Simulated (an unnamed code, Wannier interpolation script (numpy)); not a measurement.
# Is 2H ZrSe2 monolayer topological?

Aim: the topological invariants of the filled bands of 2H ZrSe2 monolayer with spin–orbit coupling.

Calculated with the unnamed code; PBE, plane waves, spinors with spin–orbit coupling.

## 1. The structure

The cell holds 3 atoms: 1 Zr and 2 Se. Its edges and angles: a = 3.758 Å, b = 3.758 Å, c = 16.820 Å, α = 90.0°, β = 90.0°, γ = 120.0°. own sheet built from covalent radii, 13 A of vacuum; start for a relaxation. Vacuum lies along c.

 

## 2. Coarse relaxation

The built sheet is only a guess, so atoms and in-plane cell are relaxed first, cheaply: no spin–orbit coupling and a coarse mesh. The height of the cell is held.

input.yaml reads:

```yaml
crystal:
  lattice:
    - [3.7583, 0.0, 0.0]
    - [-1.87915, 3.254783, 0.0]
    - [0.0, 0.0, 16.82]
  atoms:
    - { symbol: Zr, position: [0.0, 0.0, 0.5] }
    - { symbol: Se, position: [0.33333333, 0.66666667, 0.61357876] }
    - { symbol: Se, position: [0.33333333, 0.66666667, 0.38642124] }
kpoints:
  mp_grid: { grid: [5, 5, 1] }
scf:
  occupations: { method: fermi_dirac, width: 0.05 }
  max_iter: 100
hamiltonian:
  xc: pbe
relax:
  adjacent_minimum: "off"
  f_tol: 0.05
  max_steps: 40
  cell: { fix: [c, alpha, beta] }
```

The run is started by

```
dft run input.yaml --threads 4 --pin off --max-ram 10240MiB --backend cpu --events-out ev --progress --plain --runs-dir out
```

Numbers of over 12 decimals in the logs are rounded to 6 here.

What it wrote:

```text
Engine: dft, aarch64-unknown-linux-gnu
Pseudopotentials: kind: paw
Pseudopotential: Zr, paw, valence charge 12, recommended cutoff 420 eV (normal), Zr.paw
Pseudopotential: Se, paw, valence charge 16, recommended cutoff 420 eV (normal), Se.paw
Functional definition: PBE
  parameter kappa = 0.804
  parameter beta = 0.066725
  exchange = pbe_x(kappa = kappa, mu = beta*pi^2/3)
[...]
F+E_penalty+E_count = -15125.62766397 eV   max|allowed force component| = 8.009e-3 eV/Å   (the final SCF, on the basis selected at the relaxed cell)
  cell:  # Å, volume = 200.2775 Å³
    - [3.707983, 0, 0.0]
    - [-1.853992, 3.211208, 0.0]
    - [0.0, 0.0, 16.82]
  atoms:
    - { symbol: Zr, position: [3.700743442989876e-17, 3.289549685743081e-17, 0.5] }
    - { symbol: Se, position: [0.333333, 0.666667, 0.600302] }
    - { symbol: Se, position: [0.333333, 0.666667, 0.399698] }
[key lines of the parts left out:]
SCF converged after 6 iterations
Free energy (F): -15125.627664 eV
Fermi energy:    -0.391757 eV
P = ⅓ Tr σ = -0.0127 GPa (-0.127 kbar)
```

Wall time 3.4 s (4 threads of Arm Neoverse V2, shared host); peak memory 0.46 GiB.

Relaxation path:

| step | energy less that of the first step (eV) | largest force component (eV/Å) | pressure (GPa) | volume (Å³) |
| --- | --- | --- | --- | --- |
| 1 | 0.0000 | 2.3264 | -3.74 | 205.75 |
| 2 | -0.5912 | 0.4058 | -0.92 | 204.07 |
| 3 | -0.6096 | 0.1544 | 0.27 | 199.70 |
| 4 | -0.6115 | 0.0082 | -0.01 | 200.28 |
| 5* | -0.6113 | 0.0080 | -0.01 | 200.28 |

Relaxation steps marked * repeat the geometry before them on a plane-wave basis chosen anew for their cell, so energy and pressure can jump there.

Forces are held to the 12 operations that the run works with; a distortion that breaks them can't arise in this run.

| cell as run | before | after | change |
| --- | --- | --- | --- |
| a (Å) | 3.758 | 3.708 | -1.3 % |
| b (Å) | 3.758 | 3.708 | -1.3 % |

The atoms that moved most (Å, along periodic axes as changes of fractional coordinates times the final cell, across vacuum about the mean position):

| atom | dx | dy | dz | length |
| --- | --- | --- | --- | --- |
| Se3 | 0.000 | 0.000 | 0.223 | 0.223 |
| Se2 | 0.000 | 0.000 | -0.223 | 0.223 |

The relaxed structure:

```xyz
3
Lattice="3.7080 0.0000 0.0000 -1.8540 3.2112 0.0000 0.0000 0.0000 16.8200" Properties=species:S:1:pos:R:3
Zr    0.0000    0.0000    8.4100
Se    0.0000    2.1408   10.0971
Se    0.0000    2.1408    6.7229
```

## 3. Relaxation

A finer mesh and a tighter force limit carry the relaxation on; a new start also renews the basis for the changed cell.

input.yaml reads:

```yaml
crystal:
  lattice:
    - [3.7079832096, 0.0, 0.0]
    - [-1.8539916048, 3.2112076563, 0.0]
    - [0.0, 0.0, 16.82]
  atoms:
    - { symbol: Zr, position: [0.0, 0.0, 0.5] }
    - { symbol: Se, position: [0.3333333333, 0.6666666667, 0.6003019396] }
    - { symbol: Se, position: [0.3333333333, 0.6666666667, 0.3996980604] }
kpoints:
  mp_grid: { grid: [7, 7, 1] }
scf:
  occupations: { method: fermi_dirac, width: 0.05 }
  max_iter: 100
hamiltonian:
  xc: pbe
relax:
  adjacent_minimum: "off"
  f_tol: 0.01
  max_steps: 60
  cell: { fix: [c, alpha, beta] }
```

What it wrote:

```text
[...]
Crystal: 3 atoms, lattice volume = 200.277 Å³
Basis set: ecut = 420 eV, 3933 PW (Γ), exchange–correlation on 50×50×240 points (8 copies of the dense FFT grid, shifted against one another)
Bands: 27, of which v1, the nominal top of the filled ones, is band 22 counted from 1 (21 counted from 0)
Symmetry: 12 space group operations
[...]
k-points: 8 of 49 (time reversal used)
[...]
P = ⅓ Tr σ = -0.0234 GPa (-0.234 kbar)
--- Relaxed structure (1 steps of the walk, 1 accepted, 1 SCFs on fresh bases) ---
[...]
cell:  # Å, volume = 200.2775 Å³
    - [3.707983, 0.0, 0.0]
    - [-1.853992, 3.211208, 0.0]
    - [0.0, 0.0, 16.82]
  atoms:
    - { symbol: Zr, position: [0.0, -2.8783559898885975e-17, 0.500000] }
    - { symbol: Se, position: [0.333333, 0.666667, 0.6003019396] }
    - { symbol: Se, position: [0.333333, 0.666667, 0.399698] }
[key lines of the parts left out:]
SCF converged after 6 iterations
Free energy (F): -15125.631743 eV
Fermi energy:    -0.338779 eV
```

Run time: 1.7 s. Hardware: 4 threads; peak memory 0.46 GiB; 5.7 s of CPU time.

Little changed from the start: no atom moved by 0.005 Å and no cell edge by 0.1 %.

## 4. The state with spin–orbit coupling, the unnamed code

Spin–orbit coupling can change the order of the bands, so the run uses two-component states.

input.yaml, the sections that differ from step 3:

```yaml
kpoints:
  mp_grid: { grid: [7, 7, 1] }
  band_path:
    path:
      - [0.0, 0.0, 0.0]
      - [0.5, 0.0, 0.0]
      - [0.3333333333, 0.3333333333, 0.0]
      - [0.0, 0.0, 0.0]
    npoints: 15
scf:
  occupations: { method: fermi_dirac, width: 0.05 }
  n_extra_bands: 14
  max_iter: 120
magnetization:
  noncollinear: true
  spin_orbit: true
output:
  write_bands: true
  eigenvalues: true
checkpoint:
  write: ck
# crystal, hamiltonian: as in step 3
# relax: removed
```

What it wrote:

```text
[...]
non-collinear run that drives no moment, with spin-orbit: no starting moment large enough to seed its density (crystal.atoms[].spin), no starting occupations that ask for one, no magnetisation constraint and no magnetic field, so the semilocal B_xc is pinned to zero
Crystal: 3 atoms, lattice volume = 200.277 Å³
Basis set: ecut = 420 eV, 3933 PW (Γ)
[...]
k-point 0: bands = [... 40 lower, -1.0889, -1.0889, -0.9235, -0.9235, 1.2910, 1.2910, 2.7401, 2.7401, ... 10 higher]
  k-point 1: bands = [... 40 lower, -1.3468, -1.3468, -0.7870, -0.7870, 0.9487, 0.9487, 2.6680, 2.6680, ... 10 higher]
  k-point 2: bands = [... 40 lower, -1.4504, -1.4504, -0.9726, -0.9726, 0.2414, 0.2414, 2.6470, 2.6470, ... 10 higher]
  k-point 7: bands = [... 40 lower, -2.3568, -2.1811, -1.2555, -1.2447, 0.5285, 0.6349, 2.3091, 2.3175, ... 10 higher]
[key lines of the parts left out:]
SCF converged after 8 iterations
Magnetization: |M| = 0.0000 μB,  M = (+0.0000, +0.0000, +0.0000) μB
Free energy (F): -15126.821770 eV
Fermi energy:    -0.323411 eV
```

Wall time 24 s (4 threads); peak memory 1.1 GiB; 95 s of CPU time.

Numbers from this step:

| Property | Result |
| --- | --- |
| Fermi energy | -0.3234 eV |
| gap, the smaller of mesh and path | 0.746 eV |

The run, held to time reversal, converged; its Fermi energy lies at -0.32 eV on this program's zero.

## 5. Topological invariants

The run restarts from the converged density, follows the filled states over planes of the zone, and reads parities where the symmetry of the state allows it.

input.yaml, the sections that differ from step 4:

```yaml
kpoints:
  mp_grid: { grid: [7, 7, 1] }
checkpoint:
  read: ck
output:
  topological_invariants: true
# crystal, scf, hamiltonian, magnetization: as in step 4
```

What it wrote:

```text
[...]
Crystal: 3 atoms, lattice volume = 200.277 Å³
Basis set: ecut = 420 eV, 3933 PW (Γ)
Bands: 58, of which v1, the nominal top of the filled ones, is band 44 counted from 1 (43 counted from 0)
Symmetry: 12 space group operations + 12 with time reversal
[...]
k-points: 8 of 49 (time reversal used)
[...]
--- Topological invariants of the lowest 44 bands, as many as the electrons (of this functional, at the state reached) ---
  two sampled axes: the sheet's index is ν = 0
  bands 44 and 45 are separated throughout the plane, as estimated from the states at the SCF's k-points
  smallest direct gap kept (no minimum is searched for): 1.0167 eV, known to 4.0e-4 eV, at k = (0.1890, 0.1890, 0.0000) in reciprocal vectors
  plane       ν
  k3 = 0      0
[key lines of the parts left out:]
Converged-ψ floor refinement (derivative, response, wavefunction or occupation consumer): ⟨swp⟩=7.0  Hψ=3267  notcnv=0
SCF converged after 3 iterations
Magnetization: |M| = 0.0000 μB,  M = (+0.0000, +0.0000, +0.0000) μB
Free energy (F): -15126.821770 eV
Fermi energy:    -0.323447 eV
```

It took 29 s on 4 threads; peak memory 1.1 GiB.

Planes of the zone:

| normal | place | result |
| --- | --- | --- |
| b3 | centre | ν = 0 |

The Z₂ index is 0: no edge states are protected by time reversal.

## 6. Results

| Property | Result |
| --- | --- |
| direct gap between filled and empty bands | open |
| Z₂ index of the sheet | 0 |

**Reading.** The Z₂ index is 0: no edge states are protected by time reversal.

[Logs and program files are shortened in this print: banners, set-up blocks, solver, clock and traceback lines can be left out without a mark of their own.]

[Logs are printed without paths, hosts, clocks, repeated set-up lines and the standing remarks that a program may print on its own settings, such as how far it seeks lower states.]

[Hosts, paths, dates, database ids (printed as entryN), source tags and the programs' standing remarks are cut or masked in the printed files.]

[Where a cell is said to come from a database of computed structures, the database is the Materials Project.]

[Lattice constants of own cells that a recipe calls measured were typed without a cited source.]
